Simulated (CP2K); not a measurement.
The C K edge of 3-methylfuran was computed by TDDFT (CP2K XAS_TDP, aug-cc-pVDZ, TDA) at these levels: PBEh(45%), PBEh(45%) + GW2X and PBEh(60%). The first three lines of C1 (bonded to C and 3 H) with a strength over 0.0015, energy in eV and strength:

```csv
run,first,second,third
1,288.63 (0.007),289.03 (0.026),289.20 (0.036)
2,283.89 (0.004),284.29 (0.007),284.62 (0.021)
3,290.27 (0.004),290.67 (0.007),291.01 (0.021)
```

Which run is which?

Run 1: PBEh(60%) (60 % exact exchange). Run 2: PBEh(45%) (45 % exact exchange). Run 3: PBEh(45%) + GW2X (45 % exact exchange). Self-interaction lifts the core level, so the uncorrected lines rise with the share of exact exchange. The GW2X run keeps the spacings of its parent: 0.40 eV between the first two lines in run 3, 0.40 eV in run 2. Its shift is +6.38 eV, since the Kohn–Sham level at this share of exchange lies that far above the quasiparticle level.

Wall times of the underlying runs (CP2K, core-level spectrum, C5H6O, 12 atoms, basis aug-cc-pVDZ), all on 2 threads of Arm Neoverse V1, shared host:

| level | runs | wall time |
| --- | --- | --- |
| PBEh(45%), all-electron | 2 | 50 s to 1.8 min each |
| PBEh(60%), all-electron | 1 | 1.9 min |

[Banner, clock and machine lines of the logs are left out without a mark of their own.]

[Logs are printed without paths, hosts, clocks, repeated set-up lines and the standing remarks that a program may print on its own settings, such as how far it seeks lower states.]

[Hosts, paths, dates, database ids (printed as entryN), source tags and the programs' standing remarks are cut or masked in the printed files.]
